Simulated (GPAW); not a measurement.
# Work function of Cr2NOS MXene monolayer at several levels, part 2 of 2

Wanted: work functions and dipole of Cr2NOS MXene monolayer, with the cost of each level.

GPAW 26.7.0; GPAW, PAW setups; layer in a repeated cell with vacuum, relaxation of atoms and in-plane cell (the session's first sound run).

So far, upper work function (eV): step 3 (plane waves, PBE) 6.57; step 4 (revPBE) 6.45; step 5 (LDA) 6.77; step 6 (GPAW, PAW setups) 6.86.

## Step 7: Self-consistent run: xc = "RPBE"

The same geometry under RPBE, to see how far the functional moves the levels against the vacuum.

File run.py:

```python
import json
import numpy as np
from ase import Atoms
from gpaw import GPAW, PW

slab = Atoms(
    ['S', 'Cr', 'N', 'Cr', 'O'],
    positions=[
        [0.00000, 1.68299, 8.00000],
        [1.45752, 0.84150, 9.56367],
        [0.00000, -0.00000, 10.70672],
        [0.00000, 1.68299, 12.00972],
        [1.45752, 0.84150, 12.92824]],
    cell=[[2.91503, -0.0, 0.0], [-1.45752, 2.52449, 0.0], [0.0, 0.0, 20.9282]],
    pbc=[True, True, False],
    magmoms=[0.0, 2.0, 0.0, 2.0, 0.0])

slab.calc = GPAW(mode=PW(500), xc='RPBE', kpts={'size': (12, 12, 1), 'gamma': True},
                 occupations={'name': 'fermi-dirac', 'width': 0.05}, nbands='160%',
                 convergence={'density': 1e-05}, maxiter=200,
                 poissonsolver={'dipolelayer': 'xy'},
                 symmetry={'tolerance': 1e-3}, txt='slab.txt')
result = {}
energy = slab.get_potential_energy()
fermi = slab.calc.get_fermi_level()
v = slab.calc.get_electrostatic_potential().mean((0, 1)) - fermi
n = slab.calc.get_pseudo_density().mean((0, 1))
L = slab.cell[2, 2]
z = np.arange(len(v)) * L / len(v)
low, high = slab.positions[:, 2].min(), slab.positions[:, 2].max()
below, above = np.interp([low - 5.8, high + 5.8], z, v)
slopes = [np.interp(x, z, np.gradient(v, z)) for x in (low - 5.8, high + 5.8)]
eps = np.array([[slab.calc.get_eigenvalues(k, s) for k in range(len(slab.calc.get_ibz_k_points()))]
                for s in range(slab.calc.get_number_of_spins())]) - fermi
top, bottom = eps[eps < 0].max(), eps[eps > 0].min()
dipole = slab.get_dipole_moment()[2]
print(f'energy {energy:.4f} eV, Fermi level {fermi:.4f} eV, dipole {dipole:.5f} e A')
print(f'potential 5.8 A off the faces, from the Fermi level: lower {below:.4f} eV, upper {above:.4f} eV')
print(f'slope of the potential there: lower {slopes[0]:.5f}, upper {slopes[1]:.5f} eV/A')
print(f'nearest levels on the mesh: {top:.4f} and {bottom:.4f} eV')
print('magnetic moment', round(slab.get_magnetic_moment(), 3))
result.update(energy=energy, fermi=fermi, dipole=dipole, below=below, above=above, slopes=slopes, edges=[top, bottom],
              z=z.tolist(), v=v.tolist(), n=n.tolist(), positions=slab.positions.tolist(),
              forces=slab.get_forces(apply_constraint=False).tolist(), moments=slab.get_magnetic_moments().tolist())
json.dump(result, open('result.json', 'w'))
```

Run with:

```console
$ OMP_NUM_THREADS=1 OPENBLAS_NUM_THREADS=1 python run.py
```

The job ended after 3.4 min (1 thread of Arm Neoverse V1, shared host; peak memory 0.29 GiB).

Numbers from this step:

| Property | Result |
| --- | --- |
| dipole along the normal | -0.06558 e·Å |
| levels nearest the Fermi level on the mesh | -9.66e-4, 0.009491 eV from the Fermi level |
| upper work function | 6.455 eV |
| lower work function | 4.846 eV |
| site moments | -0.03026, 0.4742, -0.009417, 2.476, -0.02855 μB |
| sum of the site moments | 2.882 μB |

The electrostatic potential energy of an electron (without an applied field's), less the Fermi level, planar mean oscillates, so the rows of the table below give means over windows of 1.36 Å about each position, cut where the curve ends. Its maxima inside the range that stand out by 2 % of the span (Å: eV): 8.8: -5.80, 10.3: -7.82, 11.2: -5.55, 12.6: -11.1. Its minima: 8.0: -23.8, 9.6: -18.4, 10.7: -14.2, 12.0: -18.3, 12.9: -13.1.

The electrostatic potential energy of an electron (without an applied field's), less the Fermi level, planar mean by z; means over each step:

z (Å), electrostatic potential energy of an electron (without an applied field's), less the Fermi level, planar mean (eV) and a bar from the least value:
```
     0.68        5.0 ############################
     2.04        4.8 ###########################
     3.40        4.8 ###########################
     4.76        4.8 ###########################
     6.12        4.5 ###########################
     7.48       -8.8 ######
     8.84      -11.3 ##
    10.20      -12.4 
    11.56      -11.6 #
    12.92       -8.0 #######
    14.28        6.0 #############################
    15.64        6.4 ##############################
    17.00        6.5 ##############################
    18.36        6.5 ##############################
    19.72        6.5 ##############################
```

The upper face's work function is 6.455 eV, against 6.568 eV in the first plane-wave PBE run at this geometry.

## Step 8: Self-consistent run: xc = "vdW-DF2"

The same geometry under vdW-DF2, to see how far the functional moves the levels against the vacuum (the van der Waals functionals take revPBE setups).

run.py, as its differences from that of step 7:

```diff
@@ -17,3 +17,3 @@
 
-slab.calc = GPAW(mode=PW(500), xc='RPBE', kpts={'size': (12, 12, 1), 'gamma': True},
+slab.calc = GPAW(mode=PW(500), xc='vdW-DF2', kpts={'size': (12, 12, 1), 'gamma': True},
                  occupations={'name': 'fermi-dirac', 'width': 0.05}, nbands='160%',
```

Wall time 9.5 min (1 thread); peak memory 0.44 GiB.

This step gave:

```
dipole along the normal                    : -0.07261 e·Å
levels nearest the Fermi level on the mesh : -0.008952, 0.01928 eV from the Fermi level
upper work function                        : 7.161 eV
lower work function                        : 5.379 eV
site moments                               : -0.02528, 0.4686, 7.33e-4, 2.428, 0.002958 μB
sum of the site moments                    : 2.875 μB
```

The electrostatic potential energy of an electron (without an applied field's), less the Fermi level, planar mean oscillates, so the rows of the table below give means over windows of 1 Å about each position, cut where the curve ends. Its maxima inside the range that stand out by 2 % of the span (Å: eV): 8.7: -5.76, 10.3: -7.67, 11.2: -5.46, 12.6: -10.8, 19.6: 7.16. Its minima: 8.0: -23.6, 9.6: -18.3, 10.7: -14.0, 12.0: -18.2, 12.9: -12.7.

Table of electrostatic potential energy of an electron (without an applied field's), less the Fermi level, planar mean by z; means over each step:

| z (Å) | electrostatic potential energy of an electron (without an applied field's), less the Fermi level, planar mean (eV) |
| --- | --- |
| 0 | 5.72 |
| 1 | 5.38 |
| 2 | 5.38 |
| 3 | 5.38 |
| 4 | 5.38 |
| 5 | 5.36 |
| 6 | 5.18 |
| 7 | 1.41 |
| 8 | -16.6 |
| 9 | -10.0 |
| 10 | -12.3 |
| 11 | -9.24 |
| 12 | -14.7 |
| 13 | -7.25 |
| 14 | 6.14 |
| 15 | 7.12 |
| 16 | 7.16 |
| 17 | 7.16 |
| 18 | 7.16 |
| 19 | 7.16 |
| 20 | 7.16 |

The upper face's work function is 7.161 eV, against 6.568 eV in the first plane-wave PBE run at this geometry.

## Step 9: Real-space grid: mode = "fd"

A real-space grid is a second complete basis, so it checks the plane-wave result.

run.py, as its differences from that of step 8:

```diff
@@ -3,3 +3,3 @@
 from ase import Atoms
-from gpaw import GPAW, PW
+from gpaw import GPAW
 
@@ -17,3 +17,3 @@
 
-slab.calc = GPAW(mode=PW(500), xc='vdW-DF2', kpts={'size': (12, 12, 1), 'gamma': True},
+slab.calc = GPAW(mode='fd', h=0.18, xc='PBE', kpts={'size': (12, 12, 1), 'gamma': True},
                  occupations={'name': 'fermi-dirac', 'width': 0.05}, nbands='160%',
```

Wall time 12 min (1 thread); peak memory 0.81 GiB.

Numbers from this step:

| Item | Value |
| --- | --- |
| dipole along the normal | -0.06721 e·Å |
| levels nearest the Fermi level on the mesh | -0.04638, 0.009267 eV from the Fermi level |
| upper work function | 6.585 eV |
| lower work function | 4.933 eV |
| site moments | -0.02565, 0.4581, -0.005683, 2.453, -0.02060 μB |
| sum of the site moments | 2.859 μB |

The electrostatic potential energy of an electron (without an applied field's), less the Fermi level, planar mean oscillates, so the rows of the table below give means over windows of 0.5 Å about each position, cut where the curve ends. Its maxima inside the range that stand out by 2 % of the span (Å: eV): 8.75: -5.64, 10.28: -7.71, 11.19: -5.44, 12.54: -11.1. Its minima: 8.03: -23.8, 9.56: -18.3, 10.73: -14.0, 12.00: -18.2, 12.90: -12.9.

The electrostatic potential energy of an electron (without an applied field's), less the Fermi level, planar mean by z; means over each step:

z (Å), electrostatic potential energy of an electron (without an applied field's), less the Fermi level, planar mean (eV) and a bar from the least value:
```
      0.0        5.1 ############################
      0.5        4.9 ############################
      1.0        4.9 ############################
      1.5        4.9 ############################
      2.0        4.9 ############################
      2.5        4.9 ############################
      3.0        4.9 ############################
      3.5        4.9 ############################
      4.0        4.9 ############################
      4.5        4.9 ############################
      5.0        4.9 ############################
      5.5        4.9 ############################
      6.0        4.8 ############################
      6.5        4.3 ############################
      7.0        2.0 #########################
      7.5       -7.6 ###############
      8.0      -21.2 
      8.5      -10.0 ############
      9.0       -8.4 ##############
      9.5      -16.9 #####
     10.0      -11.2 ###########
     10.5      -10.9 ###########
     11.0       -8.6 ##############
     11.5       -9.1 #############
     12.0      -17.0 #####
     12.5      -12.4 ##########
     13.0       -9.6 #############
     13.5        2.4 ##########################
     14.0        6.0 #############################
     14.5        6.5 ##############################
     15.0        6.6 ##############################
     15.5        6.6 ##############################
     16.0        6.6 ##############################
     16.5        6.6 ##############################
     17.0        6.6 ##############################
     17.5        6.6 ##############################
     18.0        6.6 ##############################
     18.5        6.6 ##############################
     19.0        6.6 ##############################
     19.5        6.6 ##############################
     20.0        6.6 ##############################
     20.5        6.6 ##############################
```

The upper face's work function is 6.585 eV, against 6.568 eV in the first plane-wave PBE run at this geometry.

## Step 10: Atomic orbitals: mode = "lcao"

Atom-centred orbitals end a few angstrom from the surface, which tests how much the density's tail matters.

run.py, as its differences from that of step 9:

```diff
@@ -17,4 +17,4 @@
 
-slab.calc = GPAW(mode='fd', h=0.18, xc='PBE', kpts={'size': (12, 12, 1), 'gamma': True},
-                 occupations={'name': 'fermi-dirac', 'width': 0.05}, nbands='160%',
+slab.calc = GPAW(mode='lcao', basis='dzp', h=0.18, xc='PBE', kpts={'size': (12, 12, 1), 'gamma': True},
+                 occupations={'name': 'fermi-dirac', 'width': 0.05}, nbands='120%',
                  convergence={'density': 1e-05}, maxiter=200,
```

It took 8.6 min on 1 thread; peak memory 0.31 GiB.

Numbers from this step:

- dipole along the normal: -0.07539 e·Å
- levels nearest the Fermi level on the mesh: -0.02855, 0.002154 eV from the Fermi level
- upper work function: 6.612 eV
- lower work function: 4.759 eV
- site moments: -0.03158, 0.4795, -0.01022, 2.421, -0.02768 μB
- sum of the site moments: 2.831 μB

The upper face's work function is 6.612 eV, against 6.568 eV in the first plane-wave PBE run at this geometry.

## Step 11: All levels side by side

Times are for 1 thread of Arm Neoverse V1, shared host. The runs compared:

| no. | run | upper work function (eV) | lower work function (eV) | time | memory (GiB) |
| --- | --- | --- | --- | --- | --- |
| 1 | pw | 6.568 | 4.936 | 3.1 min | 0.29 |
| 2 | revPBE | 6.455 | 4.843 | 3.3 min | 0.29 |
| 3 | LDA | 6.774 | 5.168 | 3.2 min | 0.28 |
| 4 | optPBE vdW | 6.859 | 5.188 | 3.6 min | 0.44 |
| 5 | RPBE | 6.455 | 4.846 | 3.4 min | 0.29 |
| 6 | vdW DF2 | 7.161 | 5.379 | 9.5 min | 0.44 |
| 7 | fd | 6.585 | 4.933 | 12 min | 0.81 |
| 8 | lcao | 6.612 | 4.759 | 8.6 min | 0.31 |

## Step 12: Side by side

Results and costs are gathered.

This step: comparison of work functions, dipole and cost (GPAW 26.7.0).

Ladder, by row:

| step | code | work function, upper (eV) | work function, lower (eV) | dipole (e Å) | wall time (s) | peak memory (GiB) | threads |
| --- | --- | --- | --- | --- | --- | --- | --- |
| pw | GPAW | 6.568 | 4.936 | -0.0665 | 186.5 | 0.29 | 1 |
| revPBE | GPAW | 6.455 | 4.843 | -0.06569 | 196 | 0.29 | 1 |
| LDA | GPAW | 6.774 | 5.168 | -0.06549 | 189.1 | 0.28 | 1 |
| optPBE-vdW | GPAW | 6.859 | 5.188 | -0.06814 | 213.9 | 0.44 | 1 |
| RPBE | GPAW | 6.455 | 4.846 | -0.06558 | 206.5 | 0.29 | 1 |
| vdW-DF2 | GPAW | 7.161 | 5.379 | -0.07261 | 570.9 | 0.44 | 1 |
| fd | GPAW | 6.585 | 4.933 | -0.06721 | 708.3 | 0.81 | 1 |
| lcao | GPAW | 6.612 | 4.759 | -0.07539 | 515.8 | 0.31 | 1 |

## Step 13: What came out

```
work function, upper and lower face : 6.568 and 4.936 eV
dipole along the normal             : -0.0665 e Å
```

**Reading.** With plane waves and PBE the work function is 6.57 eV on the upper face and 4.94 eV on the lower. The two faces differ by 1.6 eV, the step that the slab's dipole makes (e p/(ε0 A) gives 1.6 eV), so the dipole layer is needed. Over the sound runs of the table the upper face's work function spans 6.455 (revPBE) to 7.161 eV (vdW-DF2). The starting lattice was a guess from atomic radii; the relaxation moved it by 5 %. The relaxation of atoms and cell ran in a fully periodic cell without the dipole layer, so the atoms of this polar layer felt a small spurious field. One magnetic start was tried; another order may lie lower. The layer's cell and atoms come from the relaxation; spin-orbit coupling and temperature are left out.

[Logs are printed without paths, hosts, clocks, repeated set-up lines and the standing remarks that a program may print on its own settings, such as how far it seeks lower states.]

[Hosts, paths, dates, database ids (printed as entryN), source tags and the programs' standing remarks are cut or masked in the printed files.]
